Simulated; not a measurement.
**B on Ca(111): change of the work function**

Wanted: Δφ(θ) for B/Ca(111), starting from the fcc site.

Program: an electronic-structure code. Level of theory: plane-wave DFT, PBE, built-in PAW. Results are calculated unless marked as measured.

### 1. The structure

The cell holds 4 atoms: 4 Ca. Cell: a = 3.946 Å, b = 3.946 Å, c = 27.665 Å, α = 90.0°, β = 90.0°, γ = 60.0°. Vacuum lies along c.

As a file:

```cif
data_structure
_symmetry_space_group_name_H-M 'P 1'
_symmetry_Int_Tables_number 1
_cell_length_a 3.9457
_cell_length_b 3.9457
_cell_length_c 27.6648
_cell_angle_alpha 90.000
_cell_angle_beta 90.000
_cell_angle_gamma 60.000
_cell_volume 372.99
loop_
_atom_site_label
_atom_site_type_symbol
_atom_site_fract_x
_atom_site_fract_y
_atom_site_fract_z
_atom_site_occupancy
Ca1 Ca 0.00000 0.00000 0.32532 1
Ca2 Ca 0.33333 0.33333 0.44177 1
Ca3 Ca 0.66667 0.66667 0.55823 1
Ca4 Ca 0.00000 0.00000 0.67468 1
```

### 2. The clean slab

The bare slab comes first, as the zero from which every change is counted. The two lowest layers are held at bulk places and the upper ones relax. The dipole correction removes the false field that a one-sided slab makes across the periodic vacuum, so each face gets a flat vacuum level of its own.

input.yaml reads:

```yaml
crystal:
  lattice:
    - [3.945655839, 0.0, 0.0]
    - [1.9728279195, 3.4170381912, 0.0]
    - [0.0, 0.0, 27.6648435062]
  atoms:
    - { symbol: Ca, position: [0.0, 0.0, 0.3253226427] }
    - { symbol: Ca, position: [0.3333333333, 0.3333333333, 0.4417742142] }
    - { symbol: Ca, position: [0.6666666667, 0.6666666667, 0.5582257858] }
    - { symbol: Ca, position: [0.0, 0.0, 0.6746773573] }
kpoints:
  mp_grid: { grid: [9, 9, 1] }
hamiltonian:
  xc: pbe
scf:
  occupations: { method: fermi_dirac, width: 0.1 }
  convergence: { dr2_threshold: 1.0e-08 }
efield:
  axis: 3
  dipole_correction: true
  ramp_position: 0.97
  ramp_width: 0.06
relax:
  f_tol: 0.02
  max_steps: 60
  constraints: [{ sites: [0, 1] }]
output:
  write_potential: true
  write_density: true
  volumetric_format: npy
```

Launch:

```bash
$ dft run input.yaml --threads 4 --pin off --max-ram 12288MiB --backend cpu --events-out ev --progress --plain --runs-dir out
```

Numbers of over 12 decimals in the logs are rounded to 6 here.

What it wrote:

```text
Engine: dft, aarch64-unknown-linux-gnu
Pseudopotentials: kind: paw
Pseudopotential: Ca, paw, valence charge 10, recommended cutoff 420 eV (normal), Ca.paw
Functional definition: PBE
  parameter kappa = 0.804
  parameter beta = 0.066725
  exchange = pbe_x(kappa = kappa, mu = beta*pi^2/3)
  correlation = pbe_c(beta = beta)
Crystal: 4 atoms, lattice volume = 372.990 Å³
Basis set: ecut = 420 eV, 7365 PW (Γ), exchange–correlation on 54×54×384 points (8 copies of the dense FFT grid, shifted against one another)
Bands: 24, of which v1, the nominal top of the filled ones, is band 20 counted from 1 (19 counted from 0)
Symmetry: 6 space group operations
k-points: 12 of 81 (time reversal used)
Non-local potential: Ca, projectors of the file, l = 0: 3, l = 1: 2, l = 2: 2
PAW form: soft (Blöchl's): semilocal exchange-correlation on the pseudo side does not see the compensation charge
PAW one-centre angular grid: Ca, 110 points (default); XC on 64 Gauss nodes
Initial density: superposition of atomic densities (neutral atoms: chi_scale 0, normalization atom), corrected by the library's trained network
Initial wavefunctions: pseudopotential atomic-orbital guess
Functional: x = pbe(κ = 0.804, μ = 0.219515), c = pbe(β = 0.066725)
SCF iter   1: F=—  HF=-7266.761079 eV  |F-HF|=—  |Δ(HF+E_count)|=         —  Δρ=2.03e-3  dr2=5.81e-1  ethr=1.77e-3  p=0.000 e·Å  D=1.48e-14 V/Å  ΔV_dip=-0.00 eV  dr2_dipole=1.60e-9  V_vac-E_F(+/−)=2.88/2.88 eV  ⟨swp⟩=12.9  Hψ=3810  notcnv=0
efield: sawtooth ramp at fractional position 0.9700 (set: `efield.ramp_position`, or a place that a band, a saddle search or an elastic batch's reference lends), width 0.0600; the density the first Hamiltonian is built on has a dipole p = 0.000 e·Å; the dipole correction subtracts the counter field D = 1.48e-14 V/Å, which shifts the + side's vacuum level by -0.00 eV against the − side's; the planar-averaged density in the ramp window peaks in size at 1.4e-6 e/Å³
automatic band count: the SCF goes on with 28 bands, as 24 were too few: the levels above may hold too much charge
preconditioner: auto → LDOS  [metal: Δε(μ)=0.006 eV  Ē_g=2.322 eV  σ=0.100 eV  W_gap=0.01  n_scr=34 (ndim 8)  ℏωp=5.4 eV  f_vac=0.472  D(μ)=6.49/eV (n_scr^D=14)  β→1.0]
SCF iter   2: F=—  HF=-7266.740950 eV  |F-HF|=—  |Δ(HF+E_count)|=   2.01e-2  Δρ=8.25e-4  dr2=9.58e-3  ethr=1.45e-3  p=0.000 e·Å  D=9.10e-7 V/Å  ΔV_dip=-0.00 eV  dr2_dipole=6.27e-10  V_vac-E_F(+/−)=2.99/2.99 eV  ⟨swp⟩=1.4  Hψ=440  notcnv=0
SCF iter   3: F=—  HF=-7266.741123 eV  |F-HF|=—  |Δ(HF+E_count)|=   1.72e-4  Δρ=7.14e-4  dr2=7.17e-3  ethr=2.39e-5  p=-0.000 e·Å  D=-3.96e-6 V/Å  ΔV_dip=0.00 eV  dr2_dipole=7.62e-10  V_vac-E_F(+/−)=2.99/2.99 eV  ⟨swp⟩=2.0  Hψ=536  notcnv=0
SCF iter   4: F=—  HF=-7266.740385 eV  |F-HF|=—  |Δ(HF+E_count)|=   7.37e-4  Δρ=1.35e-4  dr2=1.02e-4  ethr=1.79e-5  p=-0.000 e·Å  D=-2.50e-6 V/Å  ΔV_dip=0.00 eV  dr2_dipole=4.60e-10  V_vac-E_F(+/−)=3.00/3.00 eV  ⟨swp⟩=2.0  Hψ=417  notcnv=0
SCF iter   5: F=—  HF=-7266.740390 eV  |F-HF|=—  |Δ(HF+E_count)|=   4.59e-6  Δρ=3.22e-5  dr2=4.83e-6  ethr=2.55e-7  p=-0.000 e·Å  D=-1.70e-6 V/Å  ΔV_dip=0.00 eV  dr2_dipole=9.13e-11  V_vac-E_F(+/−)=3.00/3.00 eV  ⟨swp⟩=2.0  Hψ=576  notcnv=0
SCF iter   6: F=—  HF=-7266.740574 eV  |F-HF|=—  |Δ(HF+E_count)|=   1.84e-4  Δρ=1.08e-5  dr2=6.81e-7  ethr=1.21e-8  p=-0.000 e·Å  D=-7.11e-7 V/Å  ΔV_dip=0.00 eV  dr2_dipole=7.56e-12  V_vac-E_F(+/−)=3.00/3.00 eV  ⟨swp⟩=2.1  Hψ=543  notcnv=0
SCF iter   7: F=—  HF=-7266.740574 eV  |F-HF|=—  |Δ(HF+E_count)|=   2.75e-8  Δρ=3.98e-6  dr2=1.19e-7  ethr=1.70e-9  p=-0.000 e·Å  D=-3.36e-7 V/Å  ΔV_dip=0.00 eV  dr2_dipole=1.23e-13  V_vac-E_F(+/−)=3.00/3.00 eV  ⟨swp⟩=2.0  Hψ=535  notcnv=0
SCF iter   8: F=—  HF=-7266.740574 eV  |F-HF|=—  |Δ(HF+E_count)|=   4.33e-9  Δρ=1.09e-6  dr2=1.22e-8  ethr=2.97e-10  p=-0.000 e·Å  D=-1.86e-7 V/Å  ΔV_dip=0.00 eV  dr2_dipole=6.20e-13  V_vac-E_F(+/−)=3.01/3.01 eV  ⟨swp⟩=2.0  Hψ=467  notcnv=0
SCF iter   9: F=-7266.740574 eV  HF=-7266.740574 eV  |F-HF|=8.75e-10  |Δ(HF+E_count)|=   3.02e-9  Δρ=3.42e-7  dr2=2.88e-9  ethr=2.50e-11  p=-0.000 e·Å  D=-8.40e-8 V/Å  ΔV_dip=0.00 eV  dr2_dipole=4.76e-15  V_vac-E_F(+/−)=3.01/3.01 eV  ⟨swp⟩=8.2  Hψ=1914  notcnv=0
SCF 1 converged in 9 iterations: F = -7266.740574 eV  dr2 = 2.88e-9
  greatest PAW one-centre occupation: 0.996 electrons in one spin orbital (limit 2), on the Ca atom at site 0 (counted from 0), in its partial waves of l = 0
relax step   1: F+E_penalty+E_count = -7266.74057382 eV  Δ(F+E_penalty+E_count) = +0.000e0 eV  max|allowed force component| = 1.003e-1 eV/Å  Δτ_max = 0.0000 Å  (9 SCF iters, accepted)
Bands: 28, of which v1, the nominal top of the filled ones, is band 20 counted from 1 (19 counted from 0)
Initial density: handed on by an earlier stage of this run
Initial wavefunctions: those handed on with the density
iter 1 solved again at ethr=5.32e-4 eV; its pass at ethr=3.10e-3 eV (dr2=2.13e-1 eV) is discarded
SCF iter   1: F=—  HF=-7266.748100 eV  |F-HF|=—  |Δ(HF+E_count)|=         —  Δρ=8.82e-4  dr2=4.42e-2  ethr=5.32e-4  p=-0.000 e·Å  D=-1.04e-7 V/Å  ΔV_dip=0.00 eV  dr2_dipole=1.59e-3  V_vac-E_F(+/−)=3.01/3.01 eV  ⟨swp⟩=1.1  Hψ=1270  notcnv=0
efield: sawtooth ramp at fractional position 0.9700 (set: `efield.ramp_position`, or a place that a band, a saddle search or an elastic batch's reference lends), width 0.0600; the density the first Hamiltonian is built on has a dipole p = -0.000 e·Å; the dipole correction subtracts the counter field D = -1.04e-7 V/Å, which shifts the + side's vacuum level by +0.00 eV against the − side's; the planar-averaged density in the ramp window peaks in size at 6.9e-7 e/Å³
eigensolver tolerance schedule: the retry pair's looser diagonalisation over-reported the residual by 3.82 of it (diagonalisation noise at 3.80 of the residual, at the tolerance the schedule requests for it); recorded, not acted on — ethr = c·dr2/N_el stays at c = 1.0e-1
preconditioner: auto → LDOS  [metal: Δε(μ)=0.036 eV  Ē_g=2.350 eV  σ=0.100 eV  W_gap=0.09  n_scr=34 (ndim 8)  ℏωp=5.4 eV  f_vac=0.475  D(μ)=6.10/eV (n_scr^D=14)  β→1.0]
SCF iter   2: F=—  HF=-7266.745877 eV  |F-HF|=—  |Δ(HF+E_count)|=   2.22e-3  Δρ=4.55e-4  dr2=2.23e-3  ethr=1.10e-4  p=0.003 e·Å  D=1.65e-3 V/Å  ΔV_dip=-0.05 eV  dr2_dipole=8.28e-5  V_vac-E_F(+/−)=2.96/3.00 eV  ⟨swp⟩=1.4  Hψ=346  notcnv=0
SCF iter   3: F=—  HF=-7266.745603 eV  |F-HF|=—  |Δ(HF+E_count)|=   2.74e-4  Δρ=2.03e-4  dr2=5.09e-4  ethr=5.57e-6  p=0.002 e·Å  D=9.59e-4 V/Å  ΔV_dip=-0.03 eV  dr2_dipole=2.45e-7  V_vac-E_F(+/−)=2.98/3.00 eV  ⟨swp⟩=2.0  Hψ=523  notcnv=0
SCF iter   4: F=—  HF=-7266.745560 eV  |F-HF|=—  |Δ(HF+E_count)|=   4.33e-5  Δρ=4.55e-5  dr2=4.82e-5  ethr=1.27e-6  p=0.002 e·Å  D=8.57e-4 V/Å  ΔV_dip=-0.02 eV  dr2_dipole=4.39e-6  V_vac-E_F(+/−)=2.98/3.00 eV  ⟨swp⟩=2.0  Hψ=396  notcnv=0
SCF iter   5: F=—  HF=-7266.745542 eV  |F-HF|=—  |Δ(HF+E_count)|=   1.81e-5  Δρ=1.64e-5  dr2=2.24e-6  ethr=1.21e-7  p=0.001 e·Å  D=6.69e-4 V/Å  ΔV_dip=-0.02 eV  dr2_dipole=1.17e-8  V_vac-E_F(+/−)=2.98/3.00 eV  ⟨swp⟩=1.9  Hψ=354  notcnv=0
SCF iter   6: F=—  HF=-7266.745720 eV  |F-HF|=—  |Δ(HF+E_count)|=   1.79e-4  Δρ=3.70e-6  dr2=2.47e-7  ethr=5.59e-9  p=0.001 e·Å  D=5.80e-4 V/Å  ΔV_dip=-0.02 eV  dr2_dipole=2.15e-10  V_vac-E_F(+/−)=2.98/3.00 eV  ⟨swp⟩=2.1  Hψ=568  notcnv=0
SCF iter   7: F=—  HF=-7266.745721 eV  |F-HF|=—  |Δ(HF+E_count)|=   4.86e-8  Δρ=3.19e-6  dr2=8.61e-8  ethr=6.19e-10  p=0.001 e·Å  D=5.42e-4 V/Å  ΔV_dip=-0.02 eV  dr2_dipole=2.78e-9  V_vac-E_F(+/−)=2.98/3.00 eV  ⟨swp⟩=2.0  Hψ=506  notcnv=0
SCF iter   8: F=-7266.745721 eV  HF=-7266.745721 eV  |F-HF|=1.90e-9  |Δ(HF+E_count)|=   5.26e-9  Δρ=7.97e-7  dr2=5.92e-9  ethr=2.50e-11  p=0.001 e·Å  D=5.21e-4 V/Å  ΔV_dip=-0.01 eV  dr2_dipole=5.43e-11  V_vac-E_F(+/−)=2.98/3.00 eV  ⟨swp⟩=7.5  Hψ=2219  notcnv=0
SCF 2 converged in 8 iterations: F = -7266.745721 eV  dr2 = 5.92e-9
  greatest PAW one-centre occupation: 0.996 electrons in one spin orbital (limit 2), on the Ca atom at site 3 (counted from 0), in its partial waves of l = 0
relax step   2: F+E_penalty+E_count = -7266.74572052 eV  Δ(F+E_penalty+E_count) = -5.147e-3 eV  max|allowed force component| = 5.915e-2 eV/Å  Δτ_max = 0.0792 Å  (8 SCF iters, accepted)
SCF iter   1: F=—  HF=-7266.746339 eV  |F-HF|=—  |Δ(HF+E_count)|=         —  Δρ=1.30e-3  dr2=2.33e-1  ethr=1.78e-3  p=0.001 e·Å  D=5.21e-4 V/Å  ΔV_dip=-0.01 eV  dr2_dipole=1.08e-1  V_vac-E_F(+/−)=2.99/3.01 eV  ⟨swp⟩=4.1  Hψ=964  notcnv=0
efield: sawtooth ramp at fractional position 0.9700 (set: `efield.ramp_position`, or a place that a band, a saddle search or an elastic batch's reference lends), width 0.0600; the density the first Hamiltonian is built on has a dipole p = 0.001 e·Å; the dipole correction subtracts the counter field D = 5.21e-4 V/Å, which shifts the + side's vacuum level by -0.01 eV against the − side's; the planar-averaged density in the ramp window peaks in size at 6.0e-7 e/Å³
preconditioner: auto → LDOS  [metal: Δε(μ)=0.005 eV  Ē_g=2.359 eV  σ=0.100 eV  W_gap=0.01  n_scr=34 (ndim 8)  ℏωp=5.4 eV  f_vac=0.480  D(μ)=6.05/eV (n_scr^D=14)  β→1.0]
SCF iter   2: F=—  HF=-7266.751329 eV  |F-HF|=—  |Δ(HF+E_count)|=   4.99e-3  Δρ=9.77e-4  dr2=1.81e-1  ethr=5.81e-4  p=0.008 e·Å  D=3.94e-3 V/Å  ΔV_dip=-0.11 eV  dr2_dipole=1.08e-1  V_vac-E_F(+/−)=2.91/3.02 eV  ⟨swp⟩=2.1  Hψ=448  notcnv=0
SCF iter   3: F=—  HF=-7266.748317 eV  |F-HF|=—  |Δ(HF+E_count)|=   3.01e-3  Δρ=3.64e-4  dr2=3.03e-2  ethr=4.52e-4  p=0.005 e·Å  D=2.32e-3 V/Å  ΔV_dip=-0.06 eV  dr2_dipole=1.69e-2  V_vac-E_F(+/−)=2.94/3.01 eV  ⟨swp⟩=1.0  Hψ=336  notcnv=0
SCF iter   4: F=—  HF=-7266.747997 eV  |F-HF|=—  |Δ(HF+E_count)|=   3.20e-4  Δρ=3.04e-4  dr2=8.52e-4  ethr=7.57e-5  p=0.003 e·Å  D=1.55e-3 V/Å  ΔV_dip=-0.04 eV  dr2_dipole=1.28e-4  V_vac-E_F(+/−)=2.95/2.99 eV  ⟨swp⟩=1.0  Hψ=336  notcnv=0
SCF iter   5: F=—  HF=-7266.747872 eV  |F-HF|=—  |Δ(HF+E_count)|=   1.26e-4  Δρ=5.59e-5  dr2=5.54e-4  ethr=2.13e-6  p=0.003 e·Å  D=1.39e-3 V/Å  ΔV_dip=-0.04 eV  dr2_dipole=2.84e-4  V_vac-E_F(+/−)=2.95/2.99 eV  ⟨swp⟩=2.0  Hψ=422  notcnv=0
SCF iter   6: F=—  HF=-7266.747861 eV  |F-HF|=—  |Δ(HF+E_count)|=   1.09e-5  Δρ=2.10e-5  dr2=4.14e-5  ethr=1.39e-6  p=0.003 e·Å  D=1.42e-3 V/Å  ΔV_dip=-0.04 eV  dr2_dipole=2.36e-5  V_vac-E_F(+/−)=2.95/2.99 eV  ⟨swp⟩=1.0  Hψ=336  notcnv=0
SCF iter   7: F=—  HF=-7266.747864 eV  |F-HF|=—  |Δ(HF+E_count)|=   3.50e-6  Δρ=1.04e-5  dr2=6.30e-7  ethr=1.04e-7  p=0.003 e·Å  D=1.35e-3 V/Å  ΔV_dip=-0.04 eV  dr2_dipole=9.33e-8  V_vac-E_F(+/−)=2.95/2.99 eV  ⟨swp⟩=1.1  Hψ=337  notcnv=0
SCF iter   8: F=—  HF=-7266.748035 eV  |F-HF|=—  |Δ(HF+E_count)|=   1.71e-4  Δρ=1.93e-6  dr2=3.06e-7  ethr=1.58e-9  p=0.003 e·Å  D=1.33e-3 V/Å  ΔV_dip=-0.04 eV  dr2_dipole=1.03e-7  V_vac-E_F(+/−)=2.95/2.99 eV  ⟨swp⟩=2.1  Hψ=562  notcnv=0
SCF iter   9: F=-7266.748035 eV  HF=-7266.748035 eV  |F-HF|=6.13e-9  |Δ(HF+E_count)|=   4.08e-9  Δρ=7.26e-7  dr2=6.36e-9  ethr=2.50e-11  p=0.003 e·Å  D=1.32e-3 V/Å  ΔV_dip=-0.04 eV  dr2_dipole=3.71e-9  V_vac-E_F(+/−)=2.95/2.99 eV  ⟨swp⟩=8.2  Hψ=2099  notcnv=0
SCF 3 converged in 9 iterations: F = -7266.748035 eV  dr2 = 6.36e-9
relax step   3: F+E_penalty+E_count = -7266.74803514 eV  Δ(F+E_penalty+E_count) = -2.315e-3 eV  max|allowed force component| = 1.098e-2 eV/Å  Δτ_max = 0.1028 Å  (9 SCF iters, accepted)
NSCF: frozen V_eff on 12 k-points
the search or the solves at the SCF's close seem to have found levels that the self-consistency loop had missed (the run counts 1). By its estimate they hold 8.74e-8 electrons. The energies and the density leave them out; if the run goes on with those levels, later outputs use occupations computed again with them
WARN: The output density's exchange-correlation potential varies sharply where the density is thin. Do not read a vacuum level from v_tot or v_xc, or from such a field of the output density. On a cell that repeats whose density bears no net charge and no dipole along the vacuum's axis use v_es (v_loc + v_h of the components); under efield.dipole_correction with no amplitude use v_es + v_field, which holds any externa [...]
SCF converged after 9 iterations
Free energy (F): -7266.748035 eV
Harris-Foulkes:  -7266.748035 eV  (|F-HF|=6.13e-9)
Internal energy: -7266.553897 eV  (E = F + TS)
E sigma→0 (E₀):  -7266.650966 eV
Entropy (-TS):   -0.194138 eV (-48.535 meV/atom)
Fermi energy:    0.738535 eV
Dipole field:    D = 0.001257 V/Å  (p = 0.002591 e·Å, saw-weighted, corrected)
Work function:   Φ+ = 2.9540 eV   Φ− = 2.9888 eV
Levels:          The Fermi level and band energies are counted from a zero that moves with the ramp; work functions are not
--- Per-component energies (eV) ---
  E_band       = -876.536058
  E_kinetic    = 1100.383609
  E_local      = -18595.545992  (includes V_loc(G=0)·N_el)
  E_nonlocal   = 254.624937
  E_hartree    = 8648.820919
  E_xc         = -542.307744
  E_vxc        = -675.833592  (∫ρ·V_xc dr)
  E_paw        = -3432.894223  (= ΣΔE_a)
  E_vpaw       = -257.812671  (= ΣTr[D̂ρ^β])
  E_aug_tail   = -0.000024  (compensation charges beyond the density's cutoff)
  E_efield     = 0.000002  (sawtooth field / dipole correction)
  E_vefield    = 0.002935  (∫n·V_field dr)
  E_ewald      = 5300.364618
  E_smearing   = -0.194138  (= −TS)
  E_closure    = 0.000000  (closes the sum)
  Σ components = -7266.748035   (vs F -7266.748035, Δ=0.00e0)
--- Forces (eV/Å), atoms counted from 1 ---
  atom   1  Ca    -0.00000000     0.00000000     0.10417916
  atom   2  Ca     0.00000000     0.00000000    -0.10244105
  atom   3  Ca    -0.00000000    -0.00000000    -0.01098469
  atom   4  Ca     0.00000000    -0.00000000     0.00924300
  max |Σ_I F_I| component: 3.57e-6 eV/Å
--- Band table (eV; the first three rows and the last of 12) ---
  k-point 0: bands = [... 16 lower, -3.1248, -2.6258, -1.8069, -0.8365, 0.6793, 1.1484, 1.6547, 2.2509, ... 4 higher]
  k-point 1: bands = [... 16 lower, -2.9436, -2.4486, -1.6344, -0.6671, 0.7231, 1.2257, 1.7028, 2.2391, ... 4 higher]
  k-point 2: bands = [... 16 lower, -2.4193, -1.9389, -1.1447, -0.1975, 0.8441, 1.4035, 1.7458, 2.0415, ... 4 higher]
  k-point 11: bands = [... 16 lower, 0.5464, 0.5507, 0.5949, 0.7925, 0.7940, 1.0212, 1.3672, 1.3750, ... 4 higher]
--- Relaxed structure (3 steps of the walk, 3 accepted, 0 SCFs on fresh bases) ---
  F+E_penalty+E_count = -7266.74803514 eV   max|allowed force component| = 1.098e-2 eV/Å
  atoms:
    - { symbol: Ca, position: [0.0, 0.0, 0.3253226427] }
    - { symbol: Ca, position: [0.333333, 0.333333, 0.4417742142] }
    - { symbol: Ca, position: [0.666667, 0.666667, 0.556374] }
    - { symbol: Ca, position: [0, 0, 0.668098] }
```

The job ended after 9.6 s (4 threads of Arm Neoverse V1, shared host; peak memory 0.61 GiB; 36 s of CPU time).

Relaxation path:

```
step  energy less that of the first step (eV)  largest force component (eV/Å)
   1                                   0.0000                          0.1003
   2                                  -0.0051                          0.0592
   3                                  -0.0075                          0.0110
```

Forces are held to the 6 operations that the run works with; a distortion that breaks them can't arise in this run.

The atoms that moved most (Å):

```
atom     dx     dy      dz  length
 Ca4  0.000  0.000  -0.182   0.182
 Ca3  0.000  0.000  -0.051   0.051
```

Final coordinates:

```xyz
4
Lattice="3.9457 0.0000 0.0000 1.9728 3.4170 0.0000 0.0000 0.0000 27.6648" Properties=species:S:1:pos:R:3
Ca    0.0000    0.0000    9.0000
Ca    1.9728    1.1390   12.2216
Ca    3.9457    2.2780   15.3920
Ca    0.0000    0.0000   18.4828
```

This step gave:

| Quantity | Value |
| --- | --- |
| energy at zero smearing | -7266.6510 eV |
| work function, upper face | 2.954 eV |
| work function, lower face | 2.989 eV |
| dipole along the normal | 0.002591 e·Å |
| step between the vacuum levels | -0.03477 eV |

Running mean over 3.222 Å of the planar mean; the ramp of the sawtooth is left out. Table of electron's electrostatic potential energy less the Fermi level by z:

```
z (Å)  electron's electrostatic potential energy less the Fermi level (eV)
  3.5                                                                 2.99
  4.0                                                                 2.98
  4.5                                                                 2.97
  5.0                                                                 2.93
  5.5                                                                 2.84
  6.0                                                                 2.62
  6.5                                                                 2.14
  7.0                                                                 1.03
  7.5                                                               -0.801
  8.0                                                                -2.32
  8.5                                                                -2.94
  9.0                                                                -3.06
  9.5                                                                -2.99
 10.0                                                                -2.89
 10.5                                                                -2.84
 11.0                                                                -2.82
 11.5                                                                -2.82
 12.0                                                                -2.82
 12.5                                                                -2.84
 13.0                                                                -2.89
 13.5                                                                -2.98
 14.0                                                                -2.99
 14.5                                                                -2.89
 15.0                                                                -2.83
 15.5                                                                -2.84
 16.0                                                                -2.92
 16.5                                                                -3.15
 17.0                                                                -3.30
 17.5                                                                -3.16
 18.0                                                                -3.07
 18.5                                                                -3.07
 19.0                                                                -2.92
 19.5                                                                -2.28
 20.0                                                               -0.746
 20.5                                                                 1.06
 21.0                                                                 2.14
 21.5                                                                 2.60
 22.0                                                                 2.81
 22.5                                                                 2.90
 23.0                                                                 2.93
 23.5                                                                 2.94
 24.0                                                                 2.95
```

The relaxation took 3 steps and lowered the energy by 0.0075 eV; the largest force on the free atoms ends at 0.011 eV/Å.

The work function of the upper face is 2.95 eV.

[end of part 1 of 6]

[Logs are printed without paths, hosts, clocks, repeated set-up lines and the standing remarks that a program may print on its own settings, such as how far it seeks lower states.]

[Hosts, paths, dates, database ids (printed as entryN), source tags and the programs' standing remarks are cut or masked in the printed files.]

[Maps of the electrostatic potential energy from the program leave out the sawtooth potential of an applied field or a dipole correction, so their vacuum need not be flat; planar profiles and work functions include it.]
